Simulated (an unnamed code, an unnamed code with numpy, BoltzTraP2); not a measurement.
# Carriers in LiCuI2 (invented, started as alpha-NaFeO2), part 4 of 5

Wanted: the gap, valleys, effective masses and constant-relaxation-time transport of LiCuI2 (invented, started as alpha-NaFeO2).

unnamed code; DFT PBE, scalar-relativistic, plane waves, PAW.

So far, gap on the ground-state mesh (eV): step 2 (a first look on a coarse mesh) 1.34; step 3 (relaxation) 1.50; step 4 (tight relaxation) 1.50. The relaxed cell has a = 4.163, c = 20.339 Å (conventional setting).

### Step 7. Locating the extrema

Contents of input.yaml:

```yaml
crystal:
  lattice:
    - [2.0816825383, 1.2018599739, 6.7797576088]
    - [-2.0816825383, 1.2018599739, 6.7797576088]
    - [0.0, -2.4037199478, 6.7797576088]
  atoms:
    - { symbol: Li, position: [1.0, 0.0, 0.0] }
    - { symbol: Cu, position: [0.5, 0.5, 0.5] }
    - { symbol: I, position: [0.2456480142, 0.2456480142, 0.2456480142] }
    - { symbol: I, position: [0.7543519858, 0.7543519858, 0.7543519858] }
kpoints:
  mp_grid: { grid: [9, 9, 9] }
hamiltonian:
  xc: pbe
scf:
  occupations: { method: gaussian, width: 0.01 }
  n_extra_bands: 10
output:
  eigenvalues: true
  eigenstates:
    kpoints:
      - [0.411369065, 0.411369065, 0.453960734]
      - [0.416798248, 0.405939881, 0.453960734]
      - [0.414503605, 0.414503605, 0.447691653]
      - [0.429051178, 0.429051178, 0.471642847]
      - [0.417424532, 0.409746507, 0.449527824]
      - [0.412991622, 0.405313597, 0.458393644]
      - [0.427711219, 0.420033195, 0.466463876]
      - [0.402704935, 0.39502691, 0.441457592]
      - [0.426088662, 0.426088662, 0.462030967]
      - [0.401082377, 0.401082377, 0.437024682]
      - [0.405939881, 0.416798248, 0.453960734]
      - [0.408234524, 0.408234524, 0.460229815]
      - [0.393686951, 0.393686951, 0.43627862]
      - [0.405313597, 0.412991622, 0.458393644]
      - [0.409746507, 0.417424532, 0.449527824]
      - [0.39502691, 0.402704935, 0.441457592]
      - [0.420033195, 0.427711219, 0.466463876]
      - [0.396649467, 0.396649467, 0.445890501]
      - [0.421655752, 0.421655752, 0.470896786]
checkpoint:
  read: start.run
  write: ck
  compress: false
  write_wavefunctions: false
  write_every: 100000
```

Started as:

```bash
dft run input.yaml --threads 2 --pin off --max-ram 5120MiB --backend cpu --events-out ev --progress --plain --runs-dir out
```

Numbers of over 12 decimals in the logs are rounded to 6 here.

Log:

```text
[...]
Crystal: 4 atoms, lattice volume = 101.773 Å³
Basis set: ecut = 420 eV, 1955 PW (Γ), FFT grids on a1−a2, a2, −a2+a3
Bands: 38, of which v1, the nominal top of the filled ones, is band 28 counted from 1 (27 counted from 0)
Symmetry: 12 space group operations
[...]
k-points: 85 of 729
[...]
--- Band table (eV; the first three rows and the last of 85) ---
  k-point 0: bands = [... 24 lower, 6.3675, 6.4623, 7.4379, 7.4379, 9.5095, 10.7771, 12.4084, 12.4084, ... 6 higher]
  k-point 1: bands = [... 24 lower, 6.5171, 6.5475, 7.2124, 7.3626, 10.0241, 11.2680, 12.2221, 12.7126, ... 6 higher]
  k-point 2: bands = [... 24 lower, 6.5847, 6.5919, 7.1094, 7.2399, 10.4315, 11.6393, 12.9166, 13.3556, ... 6 higher]
  k-point 84: bands = [... 24 lower, 6.4820, 6.6295, 7.2381, 7.4737, 10.9405, 11.7574, 12.5306, 13.1591, ... 6 higher]
[key lines of the parts left out:]
SCF converged after 3 iterations
Free energy (F): -21857.796845 eV
Fermi energy:    8.237104 eV
```

It took 5.5 s on 2 threads of Intel Xeon Platinum 8488C (Sapphire Rapids), shared host; peak memory 0.59 GiB; 11 s of CPU time.

### Step 8. Effective masses

The curvature is taken from levels at small steps around each extremum, in 13 directions and at two step lengths.

input.yaml, the sections that differ from step 7:

```yaml
output:
  eigenvalues: true
  eigenstates:
    kpoints:
      - [0.0, -0.5, -0.5]
      - [0.002650481, -0.502650481, -0.5]
      - [0.001530256, -0.498469744, -0.503060511]
      - [0.008632255, -0.491367745, -0.491367745]
      - [0.002956227, -0.500792119, -0.502164108]
      - [0.000792119, -0.502956227, -0.497835892]
      - [0.007978099, -0.495770246, -0.493896074]
      - [-0.004229754, -0.507978099, -0.506103926]
      [... 204 more points cut here ...]
# crystal, kpoints, hamiltonian, scf, checkpoint: as in step 7
```

Log:

```text
[...]
Crystal: 4 atoms, lattice volume = 101.773 Å³
Basis set: ecut = 420 eV, 1955 PW (Γ), FFT grids on a1−a2, a2, −a2+a3
Bands: 38, of which v1, the nominal top of the filled ones, is band 28 counted from 1 (27 counted from 0)
Symmetry: 12 space group operations
[...]
k-points: 85 of 729
[...]
SCF iter   3: F=-21857.796845 eV  HF=-21857.796845 eV  |F-HF|=9.46e-10  |Δ(HF+E_count)|=   2.13e-9  Δρ=1.22e-6  dr2=9.18e-10  ethr=6.12e-12  ⟨swp⟩=1.0  Hψ=9110  notcnv=0
SCF 1 converged in 3 iterations: F = -21857.796845 eV  dr2 = 9.18e-10
[...]
SCF converged after 3 iterations
Free energy (F): -21857.796845 eV
[...]
Internal energy: -21857.796845 eV  (E = F + TS)
E sigma→0 (E₀):  -21857.796845 eV
Fermi energy:    8.237104 eV
[...]
--- Band table (eV; the first three rows and the last of 85) ---
  k-point 0: bands = [... 24 lower, 6.3675, 6.4623, 7.4379, 7.4379, 9.5095, 10.7771, 12.4084, 12.4084, ... 6 higher]
  k-point 1: bands = [... 24 lower, 6.5171, 6.5475, 7.2124, 7.3626, 10.0241, 11.2680, 12.2221, 12.7126, ... 6 higher]
  k-point 2: bands = [... 24 lower, 6.5847, 6.5919, 7.1094, 7.2399, 10.4315, 11.6393, 12.9166, 13.3556, ... 6 higher]
  k-point 84: bands = [... 24 lower, 6.4820, 6.6295, 7.2381, 7.4737, 10.9405, 11.7574, 12.5306, 13.1591, ... 6 higher]
```

It took 13 s on 2 threads; peak memory 0.68 GiB.

This step gave:

```yaml
gap: 1.418 eV
least_direct_gap_at_the_extrema: 1.418 eV
```

Principal masses from central differences at 0.008 and 0.03 1/Å; none where several bands meet, where no mass tensor could be fitted or where the gap at the point is too small for a parabola; none for the valence maximum, since another band lies close below it and the curvature changes within a few kT or between the two step lengths. Band extrema:

| band | point | k1 | k2 | k3 | valleys in the zone | degeneracy | E - E_VBM (eV) | direct gap there (eV) | m1 (m_e) | m2 (m_e) | m3 (m_e) | DOS mass of one valley (m_e) | conductivity mass (m_e) | non-parabolicity (1/eV) |
| --- | --- | --- | --- | --- | --- | --- | --- | --- | --- | --- | --- | --- | --- | --- |
| conduction | F | 0 | -0.5 | -0.5 | 3 | 1 | 1.418 | 1.418 | 0.359 | 0.365 | 0.768 | 0.465 | 0.439 | - |
| conduction | Γ | 0 | 0 | 0 | 1 | 1 | 2.012 | 2.072 | 0.227 | 0.229 | 0.229 | 0.228 | 0.228 | - |
| valence | F | 0 | -0.5 | -0.5 | 3 | 1 | 0 | 1.418 | - | - | - | - | - | - |
| valence | (0.41,0.41,0.45) | 0.4117 | 0.4117 | 0.4508 | 6 | 1 | -0.0076 | 3.151 | 0.756 | 3.12 | 9.17 | 2.79 | 1.71 | - |

Cartesian directions of the cell. Directional masses, by row:

| band | point | branch from the edge | offset from the edge (eV) | m along 100 (m_e) | m along 010 (m_e) | m along 001 (m_e) | m along 110 (m_e) | m along 101 (m_e) | m along 011 (m_e) | m along 111 (m_e) |
| --- | --- | --- | --- | --- | --- | --- | --- | --- | --- | --- |
| conduction | F | 1 | 0 | 0.463 | 0.393 | 0.472 | 0.496 | 0.666 | 0.508 | 0.724 |
| conduction | Γ | 1 | 0 | 0.229 | 0.229 | 0.227 | 0.229 | 0.228 | 0.228 | 0.228 |
| valence | F | 1 | 0 | 1.08 | 1.17 | 0.517 | 1.04 | 0.421 | 0.517 | 0.439 |
| valence | F | 2 | 0.0394 | 1.4 | 0.51 | 1.11 | 3.92 | 1.48 | 0.719 | 3.12 |
| valence | (0.41,0.41,0.45) | 1 | 0 | 0.777 | 4.61 | 5.33 | 1.24 | 1.33 | 9.41 | 1.91 |
| valence | (0.41,0.41,0.45) | 2 | 0.0478 | 1.09 | 0.564 | 8.05 | 0.777 | 1.96 | 0.858 | 0.943 |

The refined gap is 1.418 eV, 82 meV under the value on the ground-state mesh, which misses an extremum. Spin–orbit coupling is left out, and with these heavy atoms it can move the edges and change the masses.

### Step 9. Boltzmann transport at constant relaxation time

Boltzmann transport with one relaxation time: doping only moves the chemical potential, and τ drops out of the Seebeck and Hall coefficients.

This step: DFT PBE, scalar-relativistic, plane waves, PAW (unnamed code with numpy post-processing).

Numbers from this step:

```yaml
hole_density_of_states_mass_at_300_k: 8.82 m_e, all valleys
electron_density_of_states_mass_at_300_k: 0.98 m_e, all valleys; rough where light
gap_used: 1.418 eV
```

Rigid bands, constant relaxation time; rows that the mesh does not resolve are left out; y agrees with x. Transport, by row, the first 40 of 48 rows:

| T (K) | doping (cm^-3, + holes) | mu - E_VBM (eV) | S x (uV/K) | S z (uV/K) | sigma/tau x (1/(Ω m s)) | sigma/tau z (1/(Ω m s)) | kappa_e/tau x (W/(m K s)) | kappa_e/tau z (W/(m K s)) | S² sigma/tau x (W/(m K² s)) | S² sigma/tau z (W/(m K² s)) | R_H, B along z (cm³/C) | Lorenz number (1e-8 V²/K²) | conductivity mass (m_e) | minority/majority carriers | mean S with tau ~ 1/DOS (uV/K) |
| --- | --- | --- | --- | --- | --- | --- | --- | --- | --- | --- | --- | --- | --- | --- | --- |
| 300 | -1.00e21 | 1.762 | -30.9 | -29.4 | 5.55e19 | 4.74e19 | 3.99e14 | 3.40e14 | 5.29e10 | 4.10e10 | -0.00605 | 2.39 | 0.533 | 1.60e-30 | -14.3 |
| 300 | -3.00e20 | 1.577 | -64.9 | -63.8 | 1.83e19 | 1.61e19 | 1.24e14 | 1.09e14 | 7.68e10 | 6.54e10 | -0.0203 | 2.27 | 0.482 | 7.00e-27 | -40.4 |
| 300 | -1.00e20 | 1.49 | -120.9 | -120.1 | 6.31e18 | 5.61e18 | 3.94e13 | 3.48e13 | 9.23e10 | 8.09e10 | -0.0609 | 2.08 | 0.464 | 6.20e-25 | -86.8 |
| 300 | -3.00e19 | 1.435 | -206 | -205.1 | 1.92e18 | 1.71e18 | 1.11e13 | 9.89e12 | 8.14e10 | 7.21e10 | -0.203 | 1.93 | 0.457 | 1.70e-23 | -164.2 |
| 300 | -1.00e19 | 1.399 | -294.6 | -293.7 | 6.42e17 | 5.75e17 | 3.62e12 | 3.21e12 | 5.57e10 | 4.96e10 | -0.609 | 1.87 | 0.455 | 2.10e-22 | -249.4 |
| 300 | -3.00e18 | 1.365 | -396.1 | -395.2 | 1.93e17 | 1.73e17 | 1.07e12 | 9.54e11 | 3.03e10 | 2.70e10 | -2.03 | 1.85 | 0.454 | 2.50e-21 | -349.5 |
| 300 | -1.00e18 | 1.336 | -490.1 | -489.2 | 6.44e16 | 5.76e16 | 3.57e11 | 3.17e11 | 1.55e10 | 1.38e10 | -6.09 | 1.84 | 0.454 | 2.40e-20 | -443.1 |
| 300 | -1.00e17 | 1.276 | -688.2 | -687.4 | 6.44e15 | 5.76e15 | 3.56e10 | 3.17e10 | 3.05e9 | 2.72e9 | -60.9 | 1.84 | 0.454 | 2.40e-18 | -641 |
| 300 | 1.00e17 | 0.2273 | 986.2 | 975.7 | 2.09e15 | 2.33e15 | 9.70e9 | 1.03e10 | 2.03e9 | 2.22e9 | 53.4 | 1.52 | 1.3 | 2.40e-18 | 947.4 |
| 300 | 1.00e18 | 0.1677 | 787.8 | 777.2 | 2.09e16 | 2.33e16 | 9.70e10 | 1.03e11 | 1.30e10 | 1.41e10 | 5.34 | 1.52 | 1.3 | 2.40e-20 | 749 |
| 300 | 3.00e18 | 0.1393 | 693.2 | 682.6 | 6.26e16 | 6.98e16 | 2.91e11 | 3.10e11 | 3.01e10 | 3.25e10 | 1.78 | 1.52 | 1.3 | 2.70e-21 | 654.4 |
| 300 | 1.00e19 | 0.1081 | 589.5 | 578.9 | 2.09e17 | 2.33e17 | 9.71e11 | 1.03e12 | 7.26e10 | 7.80e10 | 0.534 | 1.53 | 1.3 | 2.40e-22 | 550.8 |
| 300 | 3.00e19 | 0.0795 | 494.9 | 484.4 | 6.26e17 | 6.98e17 | 2.91e12 | 3.10e12 | 1.53e11 | 1.64e11 | 0.178 | 1.53 | 1.3 | 2.60e-23 | 456.6 |
| 300 | 1.00e20 | 0.0476 | 391.6 | 381.1 | 2.09e18 | 2.32e18 | 9.72e12 | 1.04e13 | 3.20e11 | 3.37e11 | 0.0531 | 1.53 | 1.3 | 2.30e-24 | 354.3 |
| 300 | 3.00e20 | 0.017 | 298 | 287.7 | 6.26e18 | 6.90e18 | 2.93e13 | 3.11e13 | 5.56e11 | 5.71e11 | 0.0175 | 1.54 | 1.31 | 2.30e-25 | 263.6 |
| 300 | 1.00e21 | -0.0216 | 197.5 | 188 | 2.08e19 | 2.24e19 | 9.90e13 | 1.04e14 | 8.10e11 | 7.91e11 | 0.00505 | 1.58 | 1.32 | 1.60e-26 | 171.5 |
| 600 | -1.00e21 | 1.754 | -61.3 | -58.1 | 5.48e19 | 4.65e19 | 7.54e14 | 6.29e14 | 2.06e11 | 1.57e11 | -0.00605 | 2.28 | 0.541 | 3.60e-15 | -29.7 |
| 600 | -3.00e20 | 1.563 | -119.2 | -117 | 1.79e19 | 1.56e19 | 2.23e14 | 1.92e14 | 2.54e11 | 2.14e11 | -0.0203 | 2.07 | 0.493 | 4.90e-13 | -80.7 |
| 600 | -1.00e20 | 1.461 | -195 | -193.1 | 6.14e18 | 5.42e18 | 7.14e13 | 6.19e13 | 2.33e11 | 2.02e11 | -0.061 | 1.93 | 0.478 | 1.10e-11 | -150.8 |
| 600 | -3.00e19 | 1.382 | -291.1 | -289.3 | 1.86e18 | 1.65e18 | 2.09e13 | 1.81e13 | 1.58e11 | 1.38e11 | -0.203 | 1.86 | 0.472 | 1.60e-10 | -243.7 |
| 600 | -1.00e19 | 1.32 | -383.5 | -381.7 | 6.22e17 | 5.52e17 | 6.89e12 | 6.00e12 | 9.15e10 | 8.04e10 | -0.61 | 1.84 | 0.471 | 1.60e-9 | -334.9 |
| 600 | -3.00e18 | 1.256 | -486.4 | -484.7 | 1.87e17 | 1.66e17 | 2.06e12 | 1.79e12 | 4.42e10 | 3.89e10 | -2.03 | 1.83 | 0.47 | 1.80e-8 | -437.4 |
| 600 | -1.00e18 | 1.198 | -580.9 | -579.1 | 6.23e16 | 5.53e16 | 6.86e11 | 5.97e11 | 2.10e10 | 1.85e10 | -6.1 | 1.83 | 0.47 | 1.70e-7 | -531.7 |
| 600 | -1.00e17 | 1.079 | -779.2 | -777.4 | 6.23e15 | 5.53e15 | 6.88e10 | 5.99e10 | 3.78e9 | 3.34e9 | -61 | 1.83 | 0.47 | 1.70e-5 | -730 |
| 600 | 1.00e17 | 0.511 | 1042 | 1035 | 1.90e15 | 1.97e15 | 1.31e10 | 1.33e10 | 2.06e9 | 2.11e9 | 47.5 | 1.14 | 1.47 | 1.70e-5 | 1018 |
| 600 | 1.00e18 | 0.392 | 843.6 | 836.4 | 1.90e16 | 1.97e16 | 1.26e11 | 1.29e11 | 1.35e10 | 1.38e10 | 4.75 | 1.1 | 1.47 | 1.70e-7 | 823.8 |
| 600 | 3.00e18 | 0.3352 | 748.9 | 741.7 | 5.70e16 | 5.90e16 | 3.77e11 | 3.86e11 | 3.19e10 | 3.25e10 | 1.58 | 1.1 | 1.47 | 1.90e-8 | 729.2 |
| 600 | 1.00e19 | 0.2728 | 645.1 | 637.9 | 1.90e17 | 1.97e17 | 1.26e12 | 1.29e12 | 7.90e10 | 8.01e10 | 0.475 | 1.1 | 1.47 | 1.70e-9 | 625.4 |
| 600 | 3.00e19 | 0.2159 | 550.5 | 543.3 | 5.69e17 | 5.90e17 | 3.77e12 | 3.86e12 | 1.73e11 | 1.74e11 | 0.158 | 1.1 | 1.47 | 1.90e-10 | 530.8 |
| 600 | 1.00e20 | 0.153 | 446.7 | 439.5 | 1.90e18 | 1.96e18 | 1.26e13 | 1.29e13 | 3.78e11 | 3.79e11 | 0.0474 | 1.1 | 1.47 | 1.70e-11 | 427.3 |
| 600 | 3.00e20 | 0.0944 | 351.9 | 344.9 | 5.67e18 | 5.85e18 | 3.78e13 | 3.86e13 | 7.02e11 | 6.96e11 | 0.0157 | 1.11 | 1.48 | 1.80e-12 | 333.2 |
| 600 | 1.00e21 | 0.0259 | 247.8 | 241.3 | 1.86e19 | 1.91e19 | 1.26e14 | 1.29e14 | 1.14e12 | 1.11e12 | 0.00463 | 1.13 | 1.5 | 1.40e-13 | 231.1 |
| 900 | -1.00e21 | 1.74 | -90.1 | -84.8 | 5.37e19 | 4.52e19 | 1.06e15 | 8.56e14 | 4.36e11 | 3.25e11 | -0.00604 | 2.17 | 0.554 | 6.20e-10 | -46.1 |
| 900 | -3.00e20 | 1.537 | -161.5 | -157.8 | 1.74e19 | 1.51e19 | 3.12e14 | 2.60e14 | 4.54e11 | 3.75e11 | -0.0203 | 1.97 | 0.509 | 2.80e-8 | -114.2 |
| 900 | -1.00e20 | 1.416 | -244.6 | -241.3 | 5.95e18 | 5.19e18 | 1.01e14 | 8.53e13 | 3.56e11 | 3.02e11 | -0.061 | 1.87 | 0.495 | 4.10e-7 | -194.3 |
| 900 | -3.00e19 | 1.309 | -343.9 | -340.7 | 1.80e18 | 1.58e18 | 3.00e13 | 2.53e13 | 2.13e11 | 1.83e11 | -0.204 | 1.83 | 0.49 | 5.40e-6 | -292.1 |
| 900 | -1.00e19 | 1.22 | -437.2 | -434.1 | 6.02e17 | 5.27e17 | 1.00e13 | 8.44e12 | 1.15e11 | 9.94e10 | -0.611 | 1.83 | 0.488 | 5.10e-5 | -385 |
| 900 | -3.00e18 | 1.125 | -540.2 | -537.1 | 1.81e17 | 1.58e17 | 3.09e12 | 2.62e12 | 5.28e10 | 4.57e10 | -2.03 | 1.88 | 0.488 | 5.80e-4 | -488.1 |
| 900 | -1.00e18 | 1.04 | -631.9 | -628.4 | 6.06e16 | 5.32e16 | 1.30e12 | 1.14e12 | 2.42e10 | 2.10e10 | -6.05 | 2.38 | 0.487 | 0.0052 | -582 |
| 900 | -1.00e17 | 0.8855 | -668.6 | -647.4 | 8.95e15 | 7.93e15 | 2.15e12 | 2.10e12 | 4.00e9 | 3.33e9 | -37.6 | 27.5 | - | 0.28 | -746.7 |

Mean of the diagonal. Table of Seebeck coefficient by p-type doping:

| p-type doping (cm^-3) | 300 K (μV/K) | 600 K (μV/K) | 900 K (μV/K) |
| --- | --- | --- | --- |
| 1.0e17 | 983 | 1039 | 75.8 |
| 1.0e18 | 784 | 841 | 829 |
| 3.0e18 | 690 | 746 | 766 |
| 1.0e19 | 586 | 643 | 666 |
| 3.0e19 | 491 | 548 | 571 |
| 1.0e20 | 388 | 444 | 467 |
| 3.0e20 | 295 | 350 | 372 |
| 1.0e21 | 194 | 246 | 268 |

The density of states has structure finer than the step of the table below, so its rows give means over 0.2 eV, whole bins alone (the curve runs from -1.5 to 2.9 eV). Peaks (eV: height): -1.10: 24.3, -0.96: 43.2, -0.46: 9.30.

Table of density of states by energy, zero at the valence-band maximum; means over each step:

| energy (eV) | density of states (states/eV/cell) |
| --- | --- |
| -1.4 | 0.494 |
| -1.2 | 4.54 |
| -1.0 | 22.6 |
| -0.8 | 2.87 |
| -0.6 | 2.90 |
| -0.4 | 7.94 |
| -0.2 | 6.92 |
| 0.0 | 2.25 |
| 0.2 | 0 |
| 0.4 | 0 |
| 0.6 | 0 |
| 0.8 | 0 |
| 1.0 | 0 |
| 1.2 | 0 |
| 1.4 | 0.0524 |
| 1.6 | 0.311 |
| 1.8 | 0.527 |
| 2.0 | 0.813 |
| 2.2 | 1.34 |
| 2.4 | 1.48 |
| 2.6 | 1.50 |
| 2.8 | 1.61 |

Settings: bands on 18×18×18 points, 3244 star functions (5 a point), sums on 120×120×120; no shift of the gap.

The thermal density-of-states mass of electrons, 0.98 mₑ, agrees with 0.97 mₑ from the curvature and the valley count.

(Part 4 of 5 ends here.)

[Launcher and loader lines and one remark on files are left out of these logs.]

[Logs are printed without paths, hosts, clocks, repeated set-up lines and the standing remarks that a program may print on its own settings, such as how far it seeks lower states.]

[Hosts, paths, dates, database ids (printed as entryN), source tags and the programs' standing remarks are cut or masked in the printed files.]
